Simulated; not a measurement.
# What other settings do to the phonons of (ZnSe)2(CdS)1 [001] superlattice, started as zinc blende

Aim: a phonon run on (ZnSe)2(CdS)1 [001] superlattice, started as zinc blende at the usual settings, then tests of other inputs against it.

Method: DFT PBEsol, scalar-relativistic, plane waves, PAW.

The structure was built from a prototype and need not be the compound's stable phase.

### 1. Starting point

Symmetry: Imm2, No. 44, orthorhombic system. The conventional cell has a = 3.994 Å, b = 4.024 Å, c = 17.209 Å, α = 90.00°, β = 90.00°, γ = 90.00°. Nearest to Cd lie 2 S at 2.52 Å and 2 Se at 2.61 Å. Nearest to S lie 2 Zn at 2.35 Å and 2 Cd at 2.52 Å. Nearest to Se lie 4 Zn at 2.44 Å. Nearest to Se lie 2 Zn at 2.44 Å and 2 Cd at 2.61 Å. Nearest to Zn lie 2 S at 2.35 Å and 2 Se at 2.44 Å. Nearest to Zn lie 4 Se at 2.44 Å. Farther neighbours and most contacts between anions are not listed.

Structure file:

```cif
data_structure
_symmetry_space_group_name_H-M 'P 1'
_symmetry_Int_Tables_number 1
_cell_length_a 4.0243
_cell_length_b 3.9935
_cell_length_c 9.0593
_cell_angle_alpha 102.733
_cell_angle_beta 77.167
_cell_angle_gamma 90.000
_cell_volume 138.28
loop_
_atom_site_label
_atom_site_type_symbol
_atom_site_fract_x
_atom_site_fract_y
_atom_site_fract_z
_atom_site_occupancy
Cd1 Cd 0.66070 0.33930 0.67860 1
S2 S 0.07277 0.42723 0.85446 1
Se3 Se 0.41977 0.08023 0.16046 1
Se4 Se 0.75809 0.74191 0.48381 1
Zn5 Zn 0.00046 0.99954 0.99907 1
Zn6 Zn 0.33820 0.66180 0.32360 1
```

### 2. Zone-centre response

The cell comes from relaxations at this level that are not shown. The zone centre is the only wavevector solved here; it holds the modes that light can see, as far as symmetry allows. The response to a homogeneous field gives the Born charges and the dielectric tensor, and its change with displacement the Raman tensors.

Contents of input.yaml:

```yaml
crystal:
  lattice:
    - [2.8456250168, 2.8456250168, 0.0]
    - [-2.8238364266, 2.8238364266, 0.0]
    - [2.8347307217, 0.0108942951, 8.6043431778]
  atoms:
    - { symbol: Cd, position: [0.6607017833, 0.3392982167, 0.6785964333] }
    - { symbol: S, position: [0.0727715652, 0.4272284348, 0.8544568696] }
    - { symbol: Se, position: [0.4197694625, 0.0802305375, 0.160461075] }
    - { symbol: Se, position: [0.7580928012, 0.7419071988, 0.4838143976] }
    - { symbol: Zn, position: [0.0004638356, -0.0004638356, -0.0009276713] }
    - { symbol: Zn, position: [0.3382005521, 0.6617994479, 0.3235988959] }
kpoints:
  mp_grid: { grid: [8, 8, 8] }
hamiltonian:
  xc: pbesol
scf:
  occupations: { method: fixed }
output:
  eigenvalues: true
phonons:
  method: dfpt
  dielectric: true
  rigid_motions: translations
  raman: true
```

Command:

```bash
$ dft run input.yaml --threads 8 --pin off --max-ram 14336MiB --backend cpu --events-out ev --progress --plain --runs-dir out
```

Numbers of over 12 decimals in the logs are rounded to 6 here.

What it wrote:

```text
Warning: crystal.symmetry: narrowed to the stabiliser of the run's FFT grids — unitary ops 4 → 1. A phonons.method: dfpt run fills in the rows of the dynamical matrix that it does not solve by its symmetry operations, which is exact only for operations that map its FFT grids onto themselves: filled in by any other, the frequencies could depend on the order in which like atoms are typed, or, by more than the grids' own error, on where the crystal sits among the grids' points. Excluded: 3 operations. The run can therefore solve more perturbations, solve them on more k-points, or both, and cost more. [rest of the remark cut]
Engine: dft, x86_64-unknown-linux-gnu
Pseudopotentials: kind: paw
Pseudopotential: Cd, paw, valence charge 20, recommended cutoff 420 eV (normal), Cd.paw
Pseudopotential: S, paw, valence charge 6, recommended cutoff 420 eV (normal), S.paw
Pseudopotential: Se, paw, valence charge 16, recommended cutoff 420 eV (normal), Se.paw
Pseudopotential: Zn, paw, valence charge 12, recommended cutoff 420 eV (normal), Zn.paw
Functional definition: PBEsol
  exchange = pbesol_x
  correlation = pbesol_c
Crystal: 6 atoms, lattice volume = 138.282 Å³
Basis set: ecut = 420 eV, 2729 PW (Γ), exchange–correlation on 54×54×128 points (8 copies of the dense FFT grid, shifted against one another)
Bands: 50, of which v1, the nominal top of the filled ones, is band 41 counted from 1 (40 counted from 0)
Symmetry: 4 space group operations
k-points: 260 of 512 (irreducible under 1 space group operation, time reversal used)
Non-local potential: Cd, projectors of the file, l = 0: 3, l = 1: 2, l = 2: 2, l = 3: 1
Non-local potential: S, projectors of the file, l = 0: 2, l = 1: 2, l = 2: 2
Non-local potential: Se, projectors of the file, l = 0: 2, l = 1: 2, l = 2: 3, l = 3: 1
Non-local potential: Zn, projectors of the file, l = 0: 2, l = 1: 2, l = 2: 3, l = 3: 1
PAW form: soft (Blöchl's): semilocal exchange-correlation on the pseudo side does not see the compensation charge
PAW frozen core: Cd, regenerated for the run's functional, and the local potential with it (the file was generated under x = pbe(κ = 0.804, μ = 0.219515), c = pbe(β = 0.066725))
PAW frozen core: S, regenerated for the run's functional, and the local potential with it (the file was generated under x = pbe(κ = 0.804, μ = 0.219515), c = pbe(β = 0.066725))
PAW frozen core: Se, regenerated for the run's functional, and the local potential with it (the file was generated under x = pbe(κ = 0.804, μ = 0.219515), c = pbe(β = 0.066725))
PAW frozen core: Zn, regenerated for the run's functional, and the local potential with it (the file was generated under x = pbe(κ = 0.804, μ = 0.219515), c = pbe(β = 0.066725))
PAW one-centre angular grid: Cd, 590 points (default); XC on 64 Gauss nodes
PAW one-centre angular grid: S, 110 points (default); XC on 64 Gauss nodes
PAW one-centre angular grid: Se, 590 points (default); XC on 64 Gauss nodes
PAW one-centre angular grid: Zn, 590 points (default); XC on 64 Gauss nodes
Initial density: superposition of atomic densities (neutral atoms: chi_scale 0, normalization atom), corrected by the library's trained network
Initial wavefunctions: pseudopotential atomic-orbital guess
Functional: x = pbesol(κ = 0.804, μ = 0.123457), c = pbesol(β = 0.046)
SCF iter   1: F=—  HF=-26483.142772 eV  |F-HF|=—  |Δ(HF+E_count)|=         —  Δρ=4.48e-3  dr2=3.32e-2  ethr=1.77e-3  ⟨swp⟩=5.0  Hψ=39542  notcnv=0  defer=1757
preconditioner: auto → Resta (q_TF=auto, 2.501 Å⁻¹)  ε∞=5.2  [insulator: Δε(μ)=0.946 eV  Ē_g=11.265 eV  n_scr=42 (ndim 8)  ℏωp=23.2 eV  f_vac=0.117  ε∞_Penn≈5.2]
SCF iter   2: F=—  HF=-26483.134715 eV  |F-HF|=—  |Δ(HF+E_count)|=   8.06e-3  Δρ=1.69e-3  dr2=6.49e-3  ethr=4.05e-5  ⟨swp⟩=2.0  Hψ=20908  notcnv=0  defer=1820
SCF iter   3: F=—  HF=-26483.133596 eV  |F-HF|=—  |Δ(HF+E_count)|=   1.12e-3  Δρ=1.03e-3  dr2=1.27e-3  ethr=7.91e-6  ⟨swp⟩=2.0  Hψ=19276  notcnv=0  defer=1820
SCF iter   4: F=—  HF=-26483.133318 eV  |F-HF|=—  |Δ(HF+E_count)|=   2.78e-4  Δρ=3.77e-4  dr2=2.16e-4  ethr=1.55e-6  ⟨swp⟩=2.0  Hψ=17589  notcnv=0  defer=1820
SCF iter   5: F=—  HF=-26483.133392 eV  |F-HF|=—  |Δ(HF+E_count)|=   7.39e-5  Δρ=1.33e-4  dr2=3.73e-5  ethr=2.64e-7  ⟨swp⟩=2.0  Hψ=18215  notcnv=0  defer=1357
SCF iter   6: F=—  HF=-26483.133422 eV  |F-HF|=—  |Δ(HF+E_count)|=   2.95e-5  Δρ=5.34e-5  dr2=4.09e-6  ethr=4.55e-8  ⟨swp⟩=2.0  Hψ=20452  notcnv=0  defer=870
SCF iter   7: F=—  HF=-26483.133424 eV  |F-HF|=—  |Δ(HF+E_count)|=   2.24e-6  Δρ=1.71e-5  dr2=3.59e-7  ethr=4.98e-9  ⟨swp⟩=2.0  Hψ=21752  notcnv=0  defer=868
SCF iter   8: F=—  HF=-26483.133425 eV  |F-HF|=—  |Δ(HF+E_count)|=   5.75e-7  Δρ=8.43e-6  dr2=6.51e-8  ethr=4.38e-10  ⟨swp⟩=2.0  Hψ=21752  notcnv=0  defer=868
SCF iter   9: F=—  HF=-26483.133425 eV  |F-HF|=—  |Δ(HF+E_count)|=   4.27e-8  Δρ=5.40e-6  dr2=2.51e-8  ethr=7.94e-11  ⟨swp⟩=2.0  Hψ=17946  notcnv=0  defer=868
SCF iter  10: F=—  HF=-26483.133425 eV  |F-HF|=—  |Δ(HF+E_count)|=  6.62e-10  Δρ=1.46e-6  dr2=2.96e-9  ethr=3.07e-11  ⟨swp⟩=2.0  Hψ=17052  notcnv=0  defer=868
SCF iter  11: F=—  HF=-26483.133425 eV  |F-HF|=—  |Δ(HF+E_count)|=   2.99e-9  Δρ=4.29e-7  dr2=4.34e-10  ethr=3.61e-12  ⟨swp⟩=2.0  Hψ=18523  notcnv=0  defer=868
SCF iter  12: F=-26483.133425 eV  HF=-26483.133425 eV  |F-HF|=6.55e-11  |Δ(HF+E_count)|=  4.58e-10  Δρ=1.80e-7  dr2=9.07e-11  ethr=1.00e-12  ⟨swp⟩=12.8  Hψ=86029  notcnv=0
SCF 1 converged in 12 iterations: F = -26483.133425 eV  dr2 = 9.07e-11
  greatest PAW one-centre occupation: 1.000 electrons in one spin orbital (limit 2), on the Cd atom at site 0 (counted from 0), in its partial waves of l = 0
NSCF: frozen V_eff on 4 k-points
DFPT response loops at Γ: preconditioner auto → Resta (q_TF=auto, 2.501 Å⁻¹)  ε∞=7.8 (no band partly filled); β = 1.00, the filter's whole step (`scf.mixing.beta` (0.50) is not read by the response loops at its default; to damp them type it under 1.00, their step now; it binds the ground state too); Broyden in place of MSR1
── the response to a field inside a basis, on 10×10×8 k-points: an SCF that follows is theirs, and a resumed run solves both again ──
Bands: 42, of which v1, the nominal top of the filled ones, is band 41 counted from 1 (40 counted from 0)
k-points: 400
Initial density: handed on by an earlier stage of this run
Initial wavefunctions: pseudopotential atomic-orbital guess (no wavefunctions were taken with the density)
Eigensolver: Dense (400 Hₖ)
SCF iter   1: F=—  HF=-26483.045319 eV  |F-HF|=—  |Δ(HF+E_count)|=         —  Δρ=3.73e-4  dr2=5.89e-5  ethr=1.00e-1
preconditioner: auto → Resta (q_TF=auto, 2.501 Å⁻¹)  ε∞=7.5  [insulator: Δε(μ)=1.027 eV  Ē_g=9.069 eV  n_scr=42 (ndim 8)  ℏωp=23.2 eV  f_vac=0.107  ε∞_Penn≈7.5]
SCF iter   2: F=—  HF=-26483.045345 eV  |F-HF|=—  |Δ(HF+E_count)|=   2.61e-5  Δρ=1.91e-4  dr2=1.61e-5  ethr=7.19e-8
SCF iter   3: F=—  HF=-26483.045358 eV  |F-HF|=—  |Δ(HF+E_count)|=   1.32e-5  Δρ=9.01e-5  dr2=5.35e-6  ethr=1.96e-8
SCF iter   4: F=—  HF=-26483.045358 eV  |F-HF|=—  |Δ(HF+E_count)|=   2.14e-7  Δρ=1.44e-5  dr2=4.38e-7  ethr=6.52e-9
SCF iter   5: F=—  HF=-26483.045358 eV  |F-HF|=—  |Δ(HF+E_count)|=   2.65e-7  Δρ=4.70e-6  dr2=6.08e-8  ethr=5.34e-10
SCF iter   6: F=—  HF=-26483.045358 eV  |F-HF|=—  |Δ(HF+E_count)|=   3.59e-8  Δρ=2.93e-6  dr2=1.16e-8  ethr=7.41e-11
SCF iter   7: F=—  HF=-26483.045358 eV  |F-HF|=—  |Δ(HF+E_count)|=   1.97e-9  Δρ=2.03e-6  dr2=2.96e-9  ethr=1.42e-11
SCF iter   8: F=—  HF=-26483.045358 eV  |F-HF|=—  |Δ(HF+E_count)|=  6.77e-10  Δρ=4.93e-7  dr2=3.46e-10  ethr=3.60e-12
SCF iter   9: F=-26483.045358 eV  HF=-26483.045358 eV  |F-HF|=5.09e-11  |Δ(HF+E_count)|=  4.44e-10  Δρ=1.80e-7  dr2=5.32e-11  ethr=1.00e-12
SCF 1 converged in 9 iterations: F = -26483.045358 eV  dr2 = 5.32e-11
DFPT response loops at Γ: preconditioner auto → Resta (q_TF=auto, 2.501 Å⁻¹)  ε∞=7.6 (no band partly filled); β = 1.00, the filter's whole step (`scf.mixing.beta` (0.50) is not read by the response loops at its default; to damp them type it under 1.00, their step now; it binds the ground state too); Broyden in place of MSR1
DFPT response loops at Γ: mixed as the last ones told, above
WARN: field response: ε∞ stands inside a basis, on 10×10×8 points; the force constants stand on the 8×8×8 k-mesh, whose period is 9.27 times the interband length at k = (0.0000, 0.0000, 0.0000), direct gap 0.979 eV, under 14: take them and everything formed from them as unconverged, and compare with a denser kpoints.mp_grid
SCF converged after 12 iterations
Free energy (F): -26483.133425 eV
Harris-Foulkes:  -26483.133425 eV  (|F-HF|=6.55e-11)
Internal energy: -26483.133425 eV  (E = F + TS)
E sigma→0 (E₀):  -26483.133425 eV
Fermi energy:    7.068353 eV
--- Per-component energies (eV) ---
  E_band       = -1263.506304
  E_kinetic    = 1112.271193
  E_local      = -12956.410207  (includes V_loc(G=0)·N_el)
  E_nonlocal   = 110.715145
  E_hartree    = 5990.590715
  E_xc         = -749.619533
  E_vxc        = -609.700560  (∫ρ·V_xc dr)
  E_paw        = -11915.865904  (= ΣΔE_a)
  E_vpaw       = -901.561399  (= ΣTr[D̂ρ^β])
  E_aug_tail   = -0.001852  (compensation charges beyond the density's cutoff)
  E_ewald      = -8078.828500
  E_core_change = 4.015520  (= ΣΔE_core)
  E_smearing   = -0.000000  (= −TS)
  E_closure    = 0.000000  (closes the sum)
  Σ components = -26483.133425   (vs F -26483.133425, Δ=0.00e0)
--- Band table (eV; the first three rows and the last of 260) ---
  k-point 0: bands = [... 37 lower, 5.5316, 6.8442, 6.9534, 7.0684, 8.0474, 10.3340, 10.5409, 10.6879, ... 5 higher]
  k-point 1: bands = [... 37 lower, 5.6047, 6.6032, 6.9044, 7.0264, 8.3014, 10.2407, 10.5803, 10.7395, ... 5 higher]
  k-point 2: bands = [... 37 lower, 5.7722, 6.1364, 6.7677, 6.9132, 8.8000, 10.1192, 10.5339, 10.8052, ... 5 higher]
  k-point 259: bands = [... 37 lower, 4.4732, 4.4882, 4.8028, 4.8468, 9.9042, 10.5603, 11.2680, 11.4226, ... 5 higher]
--- Phonons (Γ-DFPT): 18 representative perturbations + reference, on 260 of 512 k-points (Σ response iterations 68) ---
  ASR residual: 1.112e-4 → 0.000e0 eV/Å²; symmetrization residual: 2.201e-5 eV/Å²
  The last average, over the group as it would stand without the narrowing to the FFT grids, took up to 5.053e-5 eV/Å² of the zone centre's force constants
  ASR residual per site (eV/Å²): 8.45e-5 1.11e-4 1.08e-4 9.11e-5 6.10e-5 8.77e-5
  Γ frequencies (cm⁻¹): 0.00 0.00 0.00 51.98 52.70 66.95 69.56 130.78 154.57 177.73 206.77 209.70 209.82 211.02 216.70 259.60 270.59 283.17
  ε∞ (high-frequency dielectric tensor):
        7.184858    -0.012058    -0.000000
       -0.012058     7.184858     0.000000
       -0.000000     0.000000     7.171335
  ε⁰ (static dielectric tensor: ions relaxed, cell fixed):
       10.455736    -0.080956    -0.000000
       -0.080956    10.455736     0.000000
       -0.000000     0.000000    10.198211
  ε⁰ − ε∞ (ionic part):
        3.270879    -0.068898     0.000000
       -0.068898     3.270879     0.000000
        0.000000     0.000000     3.026876
  softest optical mode at Γ: 51.98 cm⁻¹; the repairs (sum rule, projections) moved no ω² at Γ by more than (3.53 cm⁻¹)²
  Born effective charges Z* (e; rows j = field, columns β = displacement):
    site 0:
         2.06582   -0.02082   -0.00000
        -0.02082    2.06582    0.00000
        -0.00000    0.00000    2.38443
    site 1:
        -2.25080    0.09534    0.00000
         0.09534   -2.25080   -0.00000
         0.00000   -0.00000   -2.24303
    site 2:
        -2.01575   -0.01169    0.00000
        -0.01169   -2.01575   -0.00000
         0.00000   -0.00000   -1.91248
    site 3:
        -1.97069   -0.12018    0.00000
        -0.12018   -1.97069   -0.00000
         0.00000   -0.00000   -2.06016
    site 4:
         2.11966    0.01193   -0.00000
         0.01193    2.11966    0.00000
        -0.00000    0.00000    1.94977
    site 5:
         2.05175    0.04542   -0.00000
         0.04542    2.05175    0.00000
        -0.00000    0.00000    1.88147
  Z* charge neutrality: 1.087e-2 e pre-enforcement
  solved inside a basis spanned on kpoints, on 10×10×8 k-points transformed towards the longest dipole: ε∞ is read to err by 3.1e-2, Z* by 2.4e-2 e (field_mesh: kpoints solves on kpoints); Z* is corrected for what the basis lacks
  Raman tensors (in the event stream and the table raman_tensors.tsv): an entry may err by 4.0e-1 Å², one of the second-order susceptibility by 2.6e0 pm/V (basis, points and sum rule); their sum over the sites missed zero by 5.606e-3 Å² ahead of its enforcement
  optical modes at Γ without the LO–TO term, one row a degenerate level:
      ω (cm⁻¹)  modes    IR ((D/Å)²/amu)  static Raman (Å⁴/amu)  depolarisation
         51.98      1             0.0183                 5.2517           0.750
         52.70      1             0.0139                 5.2304           0.750
         66.95      1             0.0001                 0.0062           0.750
         69.56      1             0.0020                 1.9080           0.750
        130.78      1             0.1255                 7.3261           0.017
        154.57      1             0.2532                 3.4395           0.141
        177.73      1             2.4660                 0.7722           0.750
        206.77      1             6.3480                 0.2014           0.750
        209.70      1             3.1307                 0.3605           0.750
        209.82      1             5.2110                15.9168           0.022
        211.02      1             0.3369                 3.7834           0.750
        216.70      1             1.0032                35.5887           0.000
        259.60      1             3.1361                 0.5162           0.750
        270.59      1             4.3994                20.4265           0.750
        283.17      1             3.0935                72.7076           0.037
  optical modes at Γ + LO–TO along q̂ = [1.0000, 0.0000, 0.0000]:
      ω (cm⁻¹)  modes    IR ((D/Å)²/amu)  static Raman (Å⁴/amu)  depolarisation
         52.09      1             0.0145                 5.0436           0.750
         52.82      1             0.0090                 4.6767           0.750
         66.95      1             0.0001                 0.0073           0.750
         69.57      1             0.0015                 1.8568           0.750
        130.78      1             0.1255                 7.3261           0.017
        154.57      1             0.2532                 3.4395           0.141
        181.04      1             1.8544                 2.7784           0.750
        208.62      1             4.0842                 0.1433           0.750
        209.82      1             5.2110                15.9168           0.022
        210.93      1             0.2680                 3.4942           0.750
        216.70      1             1.0032                35.5887           0.000
        226.72      1             2.6258                16.7192           0.750
        263.31      1             3.8418                11.7226           0.750
        283.17      1             3.0935                72.7076           0.037
        288.48      1             7.1521                25.2553           0.750
  optical modes at Γ + LO–TO along q̂ = [0.0000, 1.0000, 0.0000]:
      ω (cm⁻¹)  modes    IR ((D/Å)²/amu)  static Raman (Å⁴/amu)  depolarisation
         52.09      1             0.0145                 5.0436           0.750
         52.82      1             0.0090                 4.6767           0.750
         66.95      1             0.0001                 0.0073           0.750
         69.57      1             0.0015                 1.8568           0.750
        130.78      1             0.1255                 7.3261           0.017
        154.57      1             0.2532                 3.4395           0.141
        181.04      1             1.8544                 2.7784           0.750
        208.62      1             4.0842                 0.1433           0.750
        209.82      1             5.2110                15.9168           0.022
        210.93      1             0.2680                 3.4942           0.750
        216.70      1             1.0032                35.5887           0.000
        226.72      1             2.6258                16.7192           0.750
        263.31      1             3.8418                11.7226           0.750
        283.17      1             3.0935                72.7076           0.037
        288.48      1             7.1521                25.2553           0.750
  optical modes at Γ + LO–TO along q̂ = [0.0000, 0.0000, 1.0000]:
      ω (cm⁻¹)  modes    IR ((D/Å)²/amu)  static Raman (Å⁴/amu)  depolarisation
         51.98      1             0.0183                 5.2517           0.750
         52.70      1             0.0139                 5.2304           0.750
         66.95      1             0.0001                 0.0062           0.750
         69.56      1             0.0020                 1.9080           0.750
        131.39      1             0.0444                 6.9683           0.054
        155.58      1             0.0829                 4.5877           0.295
        177.73      1             2.4660                 0.7722           0.750
        206.77      1             6.3480                 0.2014           0.750
        209.70      1             3.1307                 0.3605           0.750
        211.02      1             0.3369                 3.7834           0.750
        215.32      1             0.0569                52.4758           0.008
        235.32      1             3.6042                29.6607           0.666
        259.60      1             3.1361                 0.5162           0.750
        270.59      1             4.3994                20.4265           0.750
        299.65      1             5.8979                93.0715           0.036
```

It took 19 min on 8 threads of AMD EPYC 9R45, shared host; peak memory 8.4 GiB.

In the SCF lines HF is the Harris–Foulkes energy and dr2 the Hartree energy of the density residual, in eV; the loop may stop once dr2 is under the threshold and the program's other checks hold. Hψ counts applications of the Hamiltonian.

This step gave:

| Property | Result |
| --- | --- |
| gap on the k-mesh | 0.9790 eV |
| volume per atom | 23.05 Å³ |
| sum-rule residual before enforcement | 1.11e-4 eV/Å² |
| miss of the charge sum rule | 0.01087 e |
| estimated error of the dielectric tensor | 0.03134 |
| estimated error of the Born charges | 0.02436 e |
| point group | mm2 |
| highest optical mode at the zone centre (no LO-TO term) | 283.2 cm⁻¹ |
| lowest optical zone-centre mode | 51.98 cm⁻¹ |
| mean high-frequency dielectric constant | 7.180 |
| largest Born charge (third of the trace) | -2.248 e |
| mean static dielectric constant | 10.37 |
| top of the zone-centre spectrum with the field | 299.6 cm⁻¹ |

[end of part 1 of 2]

[Logs are printed without paths, hosts, clocks, repeated set-up lines and the standing remarks that a program may print on its own settings, such as how far it seeks lower states.]

[Hosts, paths, dates, database ids (printed as entryN), source tags and the programs' standing remarks are cut or masked in the printed files.]
